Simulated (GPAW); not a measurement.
# free-standing square Fe monolayer, spacing 2.671 A: a ladder in the plane-wave cutoff

Wanted: the cheapest choice of the plane-wave cutoff that holds the magnetic results of free-standing square Fe monolayer, spacing 2.671 A.

Main program and level: GPAW 26.7.0; PBE; plane waves with GPAW's PAW setups, scalar-relativistic.

Most raw output is cut from this account.

**1. The starting structure**

The cell holds 1 atom: 1 Fe. Cell: a = 2.671 Å, b = 2.671 Å, c = 14.000 Å, α = 90.0°, β = 90.0°, γ = 90.0°. model lattice. Vacuum lies along c.

**2. Rung 1 (250 eV), start ferro +**

The ladder starts at a low cutoff and climbs, to see from where on the results stand still.

The input, order1.py:

```python
import json
import numpy as np
from ase import Atoms
from ase.parallel import paropen, parprint
from gpaw import GPAW

atoms = Atoms(['Fe'],
    cell=[[2.671, 0.0, 0.0],
         [0.0, 2.671, 0.0],
         [0.0, 0.0, 14.0]],
    scaled_positions=[[0.0, 0.0, 0.5]],
    pbc=True,
    magmoms=[2.8])
atoms.calc = GPAW(mode={'name': 'pw', 'ecut': 250},
    xc='PBE',
    kpts={'size': (10, 10, 1), 'gamma': True},
    occupations={'name': 'fermi-dirac', 'width': 0.05},
    convergence={'density': 1e-05, 'energy': 1e-05},
    maxiter=200,
    symmetry={'tolerance': 1e-4},
    txt='order1.txt')
e = atoms.get_potential_energy(force_consistent=True)
res = {'free_energy': e, 'energy_sigma0': atoms.get_potential_energy(), 'fermi_energy': atoms.calc.get_fermi_level()}
res['moments'] = atoms.get_magnetic_moments().tolist()
res['total'] = atoms.get_magnetic_moment()
parprint('site moments (muB):', np.round(res['moments'], 3))
parprint(f"total moment: {res['total']:.3f} muB")
parprint(f'free energy: {e:.6f} eV')
atoms.calc.write('order1.gpw')
with paropen('results.json', 'w') as f:
    json.dump(res, f)
```

Run with:

```
> OMP_NUM_THREADS=1 python3 order1.py > order1.log
```

The job ended after 7.2 s (1 MPI rank of Intel Xeon Platinum 8488C (Sapphire Rapids), shared host; peak memory 0.14 GiB).

This step gave:

| Quantity | Value |
| --- | --- |
| magnetization | 3.220 μB |
| final state | ferromagnetic |
| largest moment | 3.023 μB |

After 13 cycles the largest moment stands at 3.02 μB.

**3. Rung 1 (250 eV), start antiferro q=(1/2,1/2,0) +-**

The second start gives the energy difference between the two end states, the quantity that is followed up the ladder. Its q is in fractions of the reciprocal vectors of the first run's cell.

The input, order2.py:

```python
import json
import numpy as np
from ase import Atoms
from ase.parallel import paropen, parprint
from gpaw import GPAW

atoms = Atoms(['Fe', 'Fe'],
    cell=[[5.342, 0.0, 0.0],
         [2.671, 2.671, 0.0],
         [0.0, 0.0, 14.0]],
    scaled_positions=[[0.0, 0.0, 0.5],
         [0.5, 0.0, 0.5]],
    pbc=True,
    magmoms=[2.8, -2.8])
atoms.calc = GPAW(mode={'name': 'pw', 'ecut': 250},
    xc='PBE',
    kpts={'size': (5, 10, 1), 'gamma': True},
    occupations={'name': 'fermi-dirac', 'width': 0.05},
    convergence={'density': 1e-05, 'energy': 1e-05},
    maxiter=200,
    symmetry={'tolerance': 1e-4},
    txt='order2.txt')
e = atoms.get_potential_energy(force_consistent=True)
res = {'free_energy': e, 'energy_sigma0': atoms.get_potential_energy(), 'fermi_energy': atoms.calc.get_fermi_level()}
res['moments'] = atoms.get_magnetic_moments().tolist()
res['total'] = atoms.get_magnetic_moment()
parprint('site moments (muB):', np.round(res['moments'], 3))
parprint(f"total moment: {res['total']:.3f} muB")
parprint(f'free energy: {e:.6f} eV')
atoms.calc.write('order2.gpw')
with paropen('results.json', 'w') as f:
    json.dump(res, f)
```

Run with:

```
> OMP_NUM_THREADS=1 python3 order2.py > order2.log
```

Run time: 28 s. Hardware: 1 MPI rank; peak memory 0.19 GiB.

Numbers from this step:

```
magnetization  : 0 μB
final state    : antiferromagnetic
largest moment : 2.894 μB
```

This start lies +282.7 meV a seeded atom from the first; its largest moment is 2.89 μB.

**4. Rung 2 (325 eV), start ferro +**

order1.py is the script of step 2 with these lines changed:

```diff
@@ -13,3 +13,3 @@
     magmoms=[2.8])
-atoms.calc = GPAW(mode={'name': 'pw', 'ecut': 250},
+atoms.calc = GPAW(mode={'name': 'pw', 'ecut': 325},
     xc='PBE',
```

Run with:

```
> OMP_NUM_THREADS=1 python3 order1.py > order1.log
```

Wall time 8.9 s (1 MPI rank); peak memory 0.15 GiB.

Read from the output:

```
magnetization  : 3.220 μB
final state    : ferromagnetic
largest moment : 3.023 μB
```

The largest moment is that of rung 1, at 1.2 times its CPU time.

**5. Rung 2 (325 eV), start antiferro q=(1/2,1/2,0) +-**

order2.py is the script of step 3 with these lines changed:

```diff
@@ -14,3 +14,3 @@
     magmoms=[2.8, -2.8])
-atoms.calc = GPAW(mode={'name': 'pw', 'ecut': 250},
+atoms.calc = GPAW(mode={'name': 'pw', 'ecut': 325},
     xc='PBE',
```

Run with:

```
> OMP_NUM_THREADS=1 python3 order2.py > order2.log
```

Elapsed: 33 s, on 1 MPI rank; peak memory 0.23 GiB.

Read from the output:

| Property | Result |
| --- | --- |
| magnetization | 0 μB |
| final state | antiferromagnetic |
| largest moment | 2.895 μB |

This start lies +283.7 meV a seeded atom from the first, a change of +1.0 meV since rung 1; its largest moment is 2.89 μB.

**6. Rung 3 (400 eV), start ferro +**

order1.py is the script of step 4 with these lines changed:

```diff
@@ -13,3 +13,3 @@
     magmoms=[2.8])
-atoms.calc = GPAW(mode={'name': 'pw', 'ecut': 325},
+atoms.calc = GPAW(mode={'name': 'pw', 'ecut': 400},
     xc='PBE',
```

Run with:

```
> OMP_NUM_THREADS=1 python3 order1.py > order1.log
```

The job ended after 11 s (1 MPI rank; peak memory 0.17 GiB).

Numbers from this step:

- magnetization: 3.220 μB
- final state: ferromagnetic
- largest moment: 3.029 μB

The largest moment moves by +0.01 μB from rung 2, at 1.2 times its CPU time.

**7. Rung 3 (400 eV), start antiferro q=(1/2,1/2,0) +-**

order2.py is the script of step 5 with these lines changed:

```diff
@@ -14,3 +14,3 @@
     magmoms=[2.8, -2.8])
-atoms.calc = GPAW(mode={'name': 'pw', 'ecut': 325},
+atoms.calc = GPAW(mode={'name': 'pw', 'ecut': 400},
     xc='PBE',
```

Run with:

```
> OMP_NUM_THREADS=1 python3 order2.py > order2.log
```

Run time: 42 s. Hardware: 1 MPI rank; peak memory 0.27 GiB.

Read from the output:

| Quantity | Value |
| --- | --- |
| magnetization | 0 μB |
| final state | antiferromagnetic |
| largest moment | 2.898 μB |

This start lies +285.8 meV a seeded atom from the first, a change of +2.1 meV since rung 2; its largest moment is 2.90 μB.

**8. Rung 4 (500 eV), start ferro +**

order1.py is the script of step 6 with these lines changed:

```diff
@@ -13,3 +13,3 @@
     magmoms=[2.8])
-atoms.calc = GPAW(mode={'name': 'pw', 'ecut': 400},
+atoms.calc = GPAW(mode={'name': 'pw', 'ecut': 500},
     xc='PBE',
```

Run with:

```
> OMP_NUM_THREADS=1 python3 order1.py > order1.log
```

Elapsed: 13 s, on 1 MPI rank; peak memory 0.18 GiB.

Read from the output:

| Quantity | Value |
| --- | --- |
| magnetization | 3.220 μB |
| final state | ferromagnetic |
| largest moment | 3.032 μB |

The largest moment is that of rung 3, at 1.2 times its CPU time.

**9. Rung 4 (500 eV), start antiferro q=(1/2,1/2,0) +-**

order2.py is the script of step 7 with these lines changed:

```diff
@@ -14,3 +14,3 @@
     magmoms=[2.8, -2.8])
-atoms.calc = GPAW(mode={'name': 'pw', 'ecut': 400},
+atoms.calc = GPAW(mode={'name': 'pw', 'ecut': 500},
     xc='PBE',
```

Run with:

```
> OMP_NUM_THREADS=1 python3 order2.py > order2.log
```

Elapsed: 60 s, on 1 MPI rank; peak memory 0.32 GiB.

This step gave:

| Property | Result |
| --- | --- |
| magnetization | 0 μB |
| final state | antiferromagnetic |
| largest moment | 2.899 μB |

This start lies +286.9 meV a seeded atom from the first, a change of +1.1 meV since rung 3; its largest moment is 2.90 μB.

**10. Rung 5 (650 eV), start ferro +**

order1.py is the script of step 8 with these lines changed:

```diff
@@ -13,3 +13,3 @@
     magmoms=[2.8])
-atoms.calc = GPAW(mode={'name': 'pw', 'ecut': 500},
+atoms.calc = GPAW(mode={'name': 'pw', 'ecut': 650},
     xc='PBE',
```

Run with:

```
> OMP_NUM_THREADS=1 python3 order1.py > order1.log
```

Run time: 15 s. Hardware: 1 MPI rank; peak memory 0.21 GiB.

Numbers from this step:

| Property | Result |
| --- | --- |
| magnetization | 3.220 μB |
| final state | ferromagnetic |
| largest moment | 3.032 μB |

The largest moment is that of rung 4, at 1.2 times its CPU time.

**11. Rung 5 (650 eV), start antiferro q=(1/2,1/2,0) +-**

order2.py is the script of step 9 with these lines changed:

```diff
@@ -14,3 +14,3 @@
     magmoms=[2.8, -2.8])
-atoms.calc = GPAW(mode={'name': 'pw', 'ecut': 500},
+atoms.calc = GPAW(mode={'name': 'pw', 'ecut': 650},
     xc='PBE',
```

Run with:

```
> OMP_NUM_THREADS=1 python3 order2.py > order2.log
```

The job ended after 72 s (1 MPI rank; peak memory 0.42 GiB).

Numbers from this step:

```yaml
magnetization: 0 μB
final_state: antiferromagnetic
largest_moment: 2.900 μB
```

This start lies +286.9 meV a seeded atom from the first, a change of +0.0 meV since rung 4; its largest moment is 2.90 μB.

**12. Rung 6 (800 eV), start ferro +**

order1.py is the script of step 10 with these lines changed:

```diff
@@ -13,3 +13,3 @@
     magmoms=[2.8])
-atoms.calc = GPAW(mode={'name': 'pw', 'ecut': 650},
+atoms.calc = GPAW(mode={'name': 'pw', 'ecut': 800},
     xc='PBE',
```

Run with:

```
> OMP_NUM_THREADS=1 python3 order1.py > order1.log
```

It took 27 s on 1 MPI rank; peak memory 0.25 GiB.

Numbers from this step:

```
magnetization  : 3.220 μB
final state    : ferromagnetic
largest moment : 3.034 μB
```

The largest moment is that of rung 5, at 1.8 times its CPU time.

**13. Rung 6 (800 eV), start antiferro q=(1/2,1/2,0) +-**

order2.py is the script of step 11 with these lines changed:

```diff
@@ -14,3 +14,3 @@
     magmoms=[2.8, -2.8])
-atoms.calc = GPAW(mode={'name': 'pw', 'ecut': 650},
+atoms.calc = GPAW(mode={'name': 'pw', 'ecut': 800},
     xc='PBE',
```

Run with:

```
> OMP_NUM_THREADS=1 python3 order2.py > order2.log
```

Wall time 2.1 min (1 MPI rank); peak memory 0.53 GiB.

Read from the output:

| Property | Result |
| --- | --- |
| magnetization | 0 μB |
| final state | antiferromagnetic |
| largest moment | 2.901 μB |

This start lies +287.1 meV a seeded atom from the first, a change of +0.2 meV since rung 5; its largest moment is 2.90 μB.

**14. The rungs together**

Ladder, by row:

```tsv
rung	cutoff (eV)	state from the first start	state from the second start	second less first (meV a seeded atom)	moment, first (μB)	moment, second (μB)	CPU time (s)
1	250	ferromagnetic	antiferromagnetic	282.7	3.023	2.894	34.86
2	325	ferromagnetic	antiferromagnetic	283.7	3.023	2.895	42.11
3	400	ferromagnetic	antiferromagnetic	285.8	3.029	2.898	52.34
4	500	ferromagnetic	antiferromagnetic	286.9	3.032	2.899	72.78
5	650	ferromagnetic	antiferromagnetic	286.9	3.032	2.9	87.1
6	800	ferromagnetic	antiferromagnetic	287.1	3.034	2.901	153.3
```

**15. Results**

| Item | Value |
| --- | --- |
| range of the moment in the table, first start | 3.02 to 3.03 μB |
| range of CPU time | 35 s to 2.6 min |
| range of the energy difference | 283 to 287 meV a seeded atom |
| first rung from which all stay within 14 meV of the last | 1 |

**Reading.** From rung 1 on the result stays within 4.4 meV of the last rung, inside the margin of 14 meV set for it, at 23 % of the last rung's cost. The first start ends lower on every rung of the table; whether functional and cell give the true order is another question.

[Logs and program files are shortened in this print: banners, set-up blocks, solver, clock and traceback lines can be left out without a mark of their own.]

[Logs are printed without paths, hosts, clocks, repeated set-up lines and the standing remarks that a program may print on its own settings, such as how far it seeks lower states.]

[Hosts, paths, dates, database ids (printed as entryN), source tags and the programs' standing remarks are cut or masked in the printed files.]

[Where a cell is said to come from a database of computed structures, the database is the Materials Project.]
